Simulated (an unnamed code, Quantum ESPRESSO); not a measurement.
# Quantum ESPRESSO and the unnamed code on the carriers of Na3SeI (invented, antiperovskite type), part 2 of 5

Aim: do two plane-wave programs agree on the gap, masses and deformation potentials of Na3SeI (invented, antiperovskite type)?

Quantum ESPRESSO 7.5 and the unnamed code; DFT LDA, scalar-relativistic, plane waves, GBRV ultrasoft pseudopotentials (the session's first sound run).

So far, gap on the ground-state mesh (eV): step 2 (ground state, Quantum ESPRESSO) 2.21.

### Step 3. Bands over the whole zone, Quantum ESPRESSO

Transport needs the bands over the whole zone. They are solved at fixed density on 10×10×10 points, with empty bands.

nscf.in reads:

```
&control
  verbosity = 'high'
   calculation = 'nscf'
   prefix = 'x'
   outdir = './tmp'
   pseudo_dir = './pseudo'
/
&system
  nbnd = 31
   ibrav = 0
   nat = 5
   ntyp = 3
   ecutwfc = 45.0
   ecutrho = 270.0
   occupations = 'fixed'
/
&electrons
  diago_full_acc = .true.
  diago_thr_init = 1.0d-9
   conv_thr = 1.0d-12
   mixing_beta = 0.7
   electron_maxstep = 100
/
ATOMIC_SPECIES
 I     126.9045  I.upf
 Se     78.9710  Se.upf
 Na     22.9898  Na.upf
CELL_PARAMETERS angstrom
     5.335079231    0.000000000    0.000000000
     0.000000000    5.335079231    0.000000000
     0.000000000    0.000000000    5.335079231
ATOMIC_POSITIONS crystal
 I      0.000000000   0.000000000   0.000000000
 Se     0.500000000   0.500000000   0.500000000
 Na     0.500000000   0.500000000   0.000000000
 Na     0.500000000   0.000000000   0.500000000
 Na     0.000000000   0.500000000   0.500000000
K_POINTS automatic
 10 10 10 0 0 0
```

On the command line:

```console
OMP_NUM_THREADS=1 mpirun -n 4 pw.x -nk 4 -in nscf.in > nscf.out
```

Output:

```text
[banner, memory and clock lines left out]
Program PWSCF v.7.5

     Atomic positions and unit cell read from directory:
     ./tmp/x.save/

     Message from routine setup:
     using ibrav=0 with symmetry is DISCOURAGED, use correct ibrav instead

     G-vector sticks info

     bravais-lattice index     =            0
     lattice parameter (alat)  =      10.0818  a.u.
     unit-cell volume          =    1024.7531 (a.u.)^3
     number of atoms/cell      =            5
     number of atomic types    =            3
     number of electrons       =        40.00
     number of Kohn-Sham states=           31
     kinetic-energy cutoff     =      45.0000  Ry
     charge density cutoff     =     270.0000  Ry
     Exchange-correlation=  SLA  PZ   NOGX NOGC
                           (   1   1   0   0   0   0   0)

     celldm(1)=  10.081839  celldm(2)=   0.000000  celldm(3)=   0.000000
     celldm(4)=   0.000000  celldm(5)=   0.000000  celldm(6)=   0.000000

     crystal axes: (cart. coord. in units of alat)
               a(1) = (   1.000000   0.000000   0.000000 )
               a(2) = (   0.000000   1.000000   0.000000 )
               a(3) = (   0.000000   0.000000   1.000000 )

     reciprocal axes: (cart. coord. in units 2 pi/alat)
               b(1) = (  1.000000  0.000000  0.000000 )
               b(2) = (  0.000000  1.000000  0.000000 )
               b(3) = (  0.000000  0.000000  1.000000 )

     PseudoPot. # 1 for I  read from file:
     ./pseudo/I.upf
     Pseudo is Ultrasoft + core correction, Zval =  7.0
     Using radial grid of  893 points,  6 beta functions with:
                l(1) =   0
                l(2) =   0
                l(3) =   1
                l(4) =   1
                l(5) =   2
                l(6) =   2
     Q(r) pseudized with  8 coefficients,  rinner =    1.500   1.500   1.500
                                                       1.500   1.500

     PseudoPot. # 2 for Se read from file:
     ./pseudo/Se.upf
     Pseudo is Ultrasoft + core correction, Zval =  6.0
     Using radial grid of  877 points,  6 beta functions with:
                l(1) =   0
                l(2) =   0
                l(3) =   1
                l(4) =   1
                l(5) =   2
                l(6) =   2
     Q(r) pseudized with  8 coefficients,  rinner =    1.300   1.300   1.300
                                                       1.300   1.300

     PseudoPot. # 3 for Na read from file:
     ./pseudo/Na.upf
     Pseudo is Ultrasoft, Zval =  9.0
     Using radial grid of  819 points,  5 beta functions with:
                l(1) =   0
                l(2) =   0
                l(3) =   1
                l(4) =   1
                l(5) =   2
     Q(r) pseudized with  8 coefficients,  rinner =    1.250   1.250   1.250
                                                       1.250   1.250

     atomic species   valence    mass     pseudopotential
     I                 7.00   126.90450     I ( 1.00)
     Se                6.00    78.97100     Se( 1.00)
     Na                9.00    22.98980     Na( 1.00)

     48 Sym. Ops., with inversion, found

   Cartesian axes

     site n.     atom                  positions (alat units)
         1        I      tau(   1) = (   0.0000000   0.0000000   0.0000000  )
         2        Se     tau(   2) = (   0.5000000   0.5000000   0.5000000  )
         3        Na     tau(   3) = (   0.5000000   0.5000000   0.0000000  )
         4        Na     tau(   4) = (   0.5000000   0.0000000   0.5000000  )
         5        Na     tau(   5) = (   0.0000000   0.5000000   0.5000000  )

   Crystallographic axes

     site n.     atom                  positions (cryst. coord.)
         1        I      tau(   1) = (  0.0000000  0.0000000  0.0000000  )
         2        Se     tau(   2) = (  0.5000000  0.5000000  0.5000000  )
         3        Na     tau(   3) = (  0.5000000  0.5000000  0.0000000  )
         4        Na     tau(   4) = (  0.5000000  0.0000000  0.5000000  )
         5        Na     tau(   5) = (  0.0000000  0.5000000  0.5000000  )

     number of k points=    56
                       cart. coord. in units 2pi/alat
        k(    1) = (   0.0000000   0.0000000   0.0000000), wk =   0.0020000
        k(    2) = (   0.0000000   0.0000000   0.1000000), wk =   0.0120000
        k(    3) = (   0.0000000   0.0000000   0.2000000), wk =   0.0120000
        k(    4) = (   0.0000000   0.0000000   0.3000000), wk =   0.0120000
        k(    5) = (   0.0000000   0.0000000   0.4000000), wk =   0.0120000
        k(    6) = (   0.0000000   0.0000000  -0.5000000), wk =   0.0060000
        [...]

                       cryst. coord.
        k(    1) = (   0.0000000   0.0000000   0.0000000), wk =   0.0020000
        k(    2) = (   0.0000000   0.0000000   0.1000000), wk =   0.0120000
        k(    3) = (   0.0000000   0.0000000   0.2000000), wk =   0.0120000
        k(    4) = (   0.0000000   0.0000000   0.3000000), wk =   0.0120000
        k(    5) = (   0.0000000   0.0000000   0.4000000), wk =   0.0120000
        k(    6) = (   0.0000000   0.0000000  -0.5000000), wk =   0.0060000
        [...]

     Dense  grid:    76813 G-vectors     FFT dimensions: (  54,  54,  54)

     Smooth grid:    41851 G-vectors     FFT dimensions: (  45,  45,  45)

     Check: negative core charge=   -0.000002

     The potential is recalculated from file :
     ./tmp/x.save/charge-density

     Starting wfcs are   23 randomized atomic wfcs +    8 random wfcs

     Band Structure Calculation
     Davidson diagonalization with overlap

     Computing kpt #:     1  of    14 on this pool

     Computing kpt #:     2  of    14 on this pool

     Computing kpt #:     3  of    14 on this pool
     c_bands:  1 eigenvalues not converged

     Computing kpt #:     4  of    14 on this pool

     Computing kpt #:     5  of    14 on this pool

     Computing kpt #:     6  of    14 on this pool

     Computing kpt #:     7  of    14 on this pool

     Computing kpt #:     8  of    14 on this pool

     Computing kpt #:     9  of    14 on this pool

     Computing kpt #:    10  of    14 on this pool

     Computing kpt #:    11  of    14 on this pool

     Computing kpt #:    12  of    14 on this pool

     Computing kpt #:    13  of    14 on this pool

     Computing kpt #:    14  of    14 on this pool

     ethr =  1.00E-09,  avg # of iterations = 58.3

     End of band structure calculation

          k = 0.0000 0.0000 0.0000 (  5185 PWs)   bands (ev):

   -48.5103 -48.5082 -48.5082 -21.0395 -21.0395 -21.0395 -21.0315 -21.0315
   -21.0315 -20.9926 -20.9926 -20.9926  -9.7676  -8.9984   0.1057   0.1057
     0.1057   1.4356   1.4356   1.4356   3.6484   5.6383   5.6383   8.6018
     8.6018   8.6018  10.3951  10.3951  10.3951  10.6053  10.6053

          k = 0.0000 0.0000 0.1000 (  5233 PWs)   bands (ev):

   -48.5102 -48.5083 -48.5082 -21.0393 -21.0393 -21.0392 -21.0316 -21.0316
   -21.0315 -20.9933 -20.9928 -20.9928  -9.7619  -8.9964   0.0626   0.1268
     0.1268   1.2923   1.4084   1.4084   3.8550   5.6883   5.7785   8.5078
     8.5078   8.6513   9.9435  10.1554  10.1554  10.1878  10.8691

          k = 0.0000 0.0000 0.2000 (  5201 PWs)   bands (ev):

   -48.5101 -48.5084 -48.5082 -21.0385 -21.0385 -21.0384 -21.0319 -21.0319
   -21.0316 -20.9950 -20.9933 -20.9933  -9.7467  -8.9914  -0.0410   0.1870
     0.1870   0.9844   1.3324   1.3324   4.3508   5.8357   6.1449   8.3466
     8.3466   8.7994   9.1412   9.6741   9.6741   9.7373  11.5349

          k = 0.0000 0.0000 0.3000 (  5206 PWs)   bands (ev):

   -48.5099 -48.5086 -48.5082 -21.0374 -21.0374 -21.0373 -21.0323 -21.0323
   -21.0317 -20.9973 -20.9938 -20.9938  -9.7277  -8.9852  -0.1515   0.2746
     0.2746   0.6743   1.2247   1.2247   4.9676   6.0696   6.5500   8.2593
     8.2593   8.4272   9.0449   9.1863   9.1863   9.3751  10.9879

     [... levels at further points cut ...]
          k =-0.5000-0.5000-0.5000 (  5232 PWs)   bands (ev):

   -48.5089 -48.5089 -48.5089 -21.0434 -21.0434 -21.0434 -21.0374 -21.0238
   -21.0238 -21.0238 -20.9811 -20.9811  -9.6611  -8.8439  -0.0793  -0.0793
    -0.0793   0.4762   0.4762   0.4762   7.4383   7.4383   7.4383   7.5241
     7.5241   7.5241   9.4301   9.7889  11.7809  11.7809  12.0913

     highest occupied, lowest unoccupied level (ev):     1.4356    3.6484

     XML data file, pseudopotentials, collected wavefunctions
```

Numbers from this step:

```yaml
gap_on_the_band_mesh: 2.213 eV
```

(Part 2 of 5 ends here.)

[Launcher and loader lines and one remark on files are left out of these logs.]

[Logs are printed without paths, hosts, clocks, repeated set-up lines and the standing remarks that a program may print on its own settings, such as how far it seeks lower states.]

[Hosts, paths, dates, database ids (printed as entryN), source tags and the programs' standing remarks are cut or masked in the printed files.]
